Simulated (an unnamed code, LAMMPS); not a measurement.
# Electronic structure of aqueous Zn2+ and SO4 2-, 1.0 mol of salt per kg of water at 330 K (165 atoms), part 2 of 2

Aim: energy, forces, charges and density of states of aqueous Zn2+ and SO4 2-, 1.0 mol of salt per kg of water at 330 K (165 atoms) at a fixed geometry.

unnamed code; Kohn-Sham DFT, LDA, PAW (set soft_2), plane waves.

The cell: 57 O, 1 S, 106 H and 1 Zn. The network of contacts between molecules at the start is that of the classical potential that made the cell. The functional has no dispersion term. The density was typed from a rule of thumb and may lie off the real one at this temperature. Sampling is at Γ alone, for a cell whose shortest periodic width is 12 Å.

So far: Starting point; The classical run that made the cell; Plane-wave single point.

### 4. Distances and neighbours

Bonds and neighbours are counted at the geometry of the runs.

Density 1.17 g/cm³, 9.618 Å³ an atom.

g(r), total and by pair (bins of 0.2 Å):

| r (Å) | total | H-H | H-O | H-S | H-Zn | O-O | O-S |
| --- | --- | --- | --- | --- | --- | --- | --- |
| 0.90 | 2.34 | 0.00 | 5.30 | 0.00 | 0.00 | 0.00 | 0.00 |
| 1.10 | 2.56 | 0.00 | 5.75 | 0.00 | 0.00 | 0.00 | 0.00 |
| 1.30 | 0.02 | 0.00 | 0.00 | 0.00 | 0.00 | 0.00 | 5.85 |
| 1.50 | 0.16 | 0.00 | 0.21 | 0.00 | 0.00 | 0.00 | 16.00 |
| 1.70 | 1.48 | 2.33 | 1.18 | 0.00 | 0.00 | 0.00 | 0.00 |
| 1.90 | 0.63 | 0.46 | 0.81 | 0.00 | 0.00 | 0.00 | 0.00 |
| 2.10 | 0.48 | 0.63 | 0.47 | 0.00 | 0.00 | 0.09 | 0.00 |
| 2.30 | 0.61 | 1.11 | 0.26 | 1.05 | 0.00 | 0.22 | 0.00 |
| 2.50 | 0.76 | 1.30 | 0.27 | 0.90 | 2.96 | 0.55 | 0.00 |
| 2.70 | 1.00 | 0.94 | 0.54 | 2.44 | 4.07 | 2.67 | 0.00 |
| 2.90 | 1.04 | 0.80 | 1.11 | 2.13 | 0.69 | 1.62 | 0.00 |
| 3.10 | 1.09 | 0.95 | 1.23 | 1.24 | 0.59 | 1.17 | 0.00 |
| 3.30 | 1.13 | 0.94 | 1.38 | 0.54 | 0.00 | 0.96 | 3.13 |
| 3.50 | 1.23 | 1.04 | 1.47 | 0.94 | 0.49 | 1.01 | 1.83 |
| 3.70 | 1.12 | 1.02 | 1.24 | 0.84 | 0.43 | 0.96 | 4.11 |
| 3.90 | 1.02 | 1.12 | 0.89 | 0.78 | 0.78 | 1.19 | 1.46 |
| 4.10 | 0.93 | 0.94 | 0.89 | 2.47 | 1.41 | 0.78 | 1.35 |
| 4.30 | 0.97 | 1.08 | 0.89 | 0.65 | 1.90 | 0.81 | 0.00 |
| 4.50 | 0.97 | 0.92 | 1.02 | 0.60 | 0.00 | 1.09 | 0.00 |
| 4.70 | 1.00 | 1.07 | 0.92 | 1.11 | 2.44 | 0.86 | 0.49 |
| 4.90 | 0.93 | 0.93 | 0.90 | 0.99 | 1.00 | 1.05 | 0.93 |
| 5.10 | 0.99 | 1.04 | 0.94 | 0.91 | 1.14 | 1.03 | 0.86 |
| 5.30 | 1.00 | 1.04 | 0.98 | 0.85 | 0.84 | 0.97 | 0.78 |
| 5.50 | 1.02 | 0.98 | 1.10 | 1.18 | 0.80 | 0.98 | 0.38 |
| 5.70 | 1.00 | 0.93 | 1.06 | 1.11 | 1.29 | 1.02 | 3.04 |

Bonds by pair of elements; cutoffs follow the first minimum of g(r), held within bounds set by covalent radii, and pairs that aren't listed don't count as bonded:

| pair A-B | cutoff (Å) | bonds | mean length (Å) | spread (Å) | shortest (Å) | B about A | A about B |
| --- | --- | --- | --- | --- | --- | --- | --- |
| H-O | 1.21 | 106 | 1 | 0 | 1 | 1 | 1.86 |
| O-S | 1.88 | 4 | 1.42 | 0.024 | 1.39 | 0.07 | 4 |
| O-Zn | 2.38 | 6 | 1.89 | 0.058 | 1.81 | 0.105 | 6 |

How many atoms have how many bonded neighbours:

| element | mean | 1 | 2 | 3 | 4 | 6 |
| --- | --- | --- | --- | --- | --- | --- |
| H | 1 | 106 | 0 | 0 | 0 | 0 |
| O | 2.04 | 2 | 51 | 4 | 0 | 0 |
| S | 4 | 0 | 0 | 0 | 1 | 0 |
| Zn | 6 | 0 | 0 | 0 | 0 | 1 |

Bond angles (no mean is given where the spread exceeds 20°):

| angle | count | mean (°) | spread (°) |
| --- | --- | --- | --- |
| H-O-H | 53 | 110 | 0 |
| O-Zn-O | 15 | - | - |
| H-O-Zn | 8 | 125 | 11.3 |
| O-S-O | 6 | 109 | 7.4 |
| S-O-Zn | 2 | 99.2 | 0.5 |

Hydrogen bonds between water molecules (O–O under 3.5 Å, H–O···O angle under 30°):

| hydrogen bonds to other water | molecules |
| --- | --- |
| 0 | 0 |
| 1 | 2 |
| 2 | 9 |
| 3 | 22 |
| 4 | 18 |
| 5 | 2 |

First shells of the ions:

| ion | count | shell | mean number |
| --- | --- | --- | --- |
| Zn | 1 | water O within 2.8 A | 4 |

Bond length by coordination (bonds to H left out):

| element | coordination | atoms | mean bond length (Å) |
| --- | --- | --- | --- |
| O | 1 | 2 | 1.43 |
| O | 2 | 2 | 1.62 |
| O | 3 | 4 | 1.92 |

Rings of the network by King's shortest-path rule, up to 12 atoms, one path for each pair of neighbours; H, halogens, alkali and alkaline-earth atoms are left out, and the last column divides by all other atoms, bonded or not:

| ring size (atoms) | rings | per network atom |
| --- | --- | --- |
| 4 | 1 | 0.017 |

By these cutoffs all H atoms have 1, 89 % of O atoms have 2, all S atoms have 4 and all Zn atoms have 6 bonded neighbours. The 53 water molecules hold 3.17 hydrogen bonds each to other water on average, with a mean O–O distance of 2.85 Å. Ion shells in this frame: Zn 4.0 (water O within 2.8 Å). All rings counted have 4 atoms.

Local excerpt of 13 atoms (numbers count through the whole input) about O4, which bears the longest force; x, y, z are measured from there.

| atom | x | y | z | distance (Å) | bonds | Löwdin charge (e) | Fx | Fy | Fz (eV/Å) |
| --- | --- | --- | --- | --- | --- | --- | --- | --- | --- |
| O4 | 0.00 | 0.00 | 0.00 | 0.00 | 2 | -0.83 | 6.19 | 6.04 | 1.02 |
| S2 | -1.26 | -0.21 | -0.55 | 1.39 | 4 | 2.59 | -2.04 | 0.65 | 1.67 |
| H92 | 1.02 | 1.05 | -0.78 | 1.66 | 1 | 0.37 | 0.17 | 0.43 | 0.76 |
| Zn165 | 0.31 | -1.72 | 0.63 | 1.86 | 6 | 1.56 | 3.43 | -2.35 | 1.55 |
| O5 | -1.32 | -1.57 | -0.14 | 2.05 | 2 | -0.84 | -6.05 | -4.42 | -0.96 |
| O1 | -1.22 | -0.13 | -1.96 | 2.31 | 1 | -0.72 | -0.74 | 1.11 | -4.18 |
| O3 | -2.23 | 0.67 | 0.11 | 2.33 | 1 | -0.71 | -0.79 | 0.18 | -0.46 |
| H67 | -1.02 | -0.62 | 2.31 | 2.60 | 1 | 0.37 | 0.32 | 0.00 | 0.96 |
| O90 | 1.59 | 1.83 | -1.03 | 2.63 | 2 | -0.72 | 0.02 | 0.21 | -0.75 |
| O66 | -0.24 | -1.25 | 2.36 | 2.68 | 3 | -0.76 | -1.04 | 1.00 | 1.77 |
| O108 | 1.07 | -2.41 | -1.05 | 2.83 | 3 | -0.74 | 0.98 | 0.19 | -1.59 |
| O120 | 2.17 | -1.49 | 1.23 | 2.90 | 3 | -0.74 | 1.56 | 0.05 | 0.85 |
| H94 | -1.90 | 2.05 | 0.83 | 2.91 | 1 | 0.37 | -0.14 | 0.92 | -0.39 |

The column of bonds counts only the pairs H-O within 1.21 Å, O-S within 1.88 Å, O-Zn within 2.38 Å; other neighbours, such as metal atoms beside each other in a compound, aren't counted, and periodic images can show an atom twice.

### 5. Results

| Quantity | Value |
| --- | --- |
| free energy per atom | -226.8800 eV/atom |
| pressure | -1.689 GPa |
| r.m.s. force component | 0.7606 eV/Å |
| gap (highest filled to lowest empty level) | 3.337 eV |
| wall time of the 1 DFT run | 14 s |

What this shows: Filled and empty levels are parted by 3.34 eV (at Γ alone); a local or semilocal functional tends to put such gaps too low. In a disordered cell it changes from sample to sample and from frame to frame. Counting bonds as in the table, all H atoms have 1, 89 % of O atoms have 2, all S atoms have 4 and all Zn atoms have 6 bonded neighbours. The 53 water molecules hold 3.17 hydrogen bonds each to other water on average, with a mean O–O distance of 2.85 Å.

**Limits.** The force components of 0.76 eV/Å r.m.s. reflect the temperature of the frame as well as the gap between the generating potential and DFT, above all in bond lengths inside molecules. The pressure of -1.7 GPa is that of one thermal frame, in which the classical model's bond lengths enter as well as the volume, without the kinetic term and with the strain of bonds inside molecules.

Measured cost of this study's runs, whether or not they are used above (ZnH106SO57, 165 atoms), on shared hosts:

| program | run | level | k-mesh | cutoff | hardware | wall time |
| --- | --- | --- | --- | --- | --- | --- |
| unnamed code | SCF and DOS | LDA | 1×1×1 | 420 eV | 8 threads of Arm Neoverse V2 | 14 s |

[Hosts, paths, dates, database ids (printed as entryN), source tags and the programs' standing remarks are cut or masked in the printed files.]
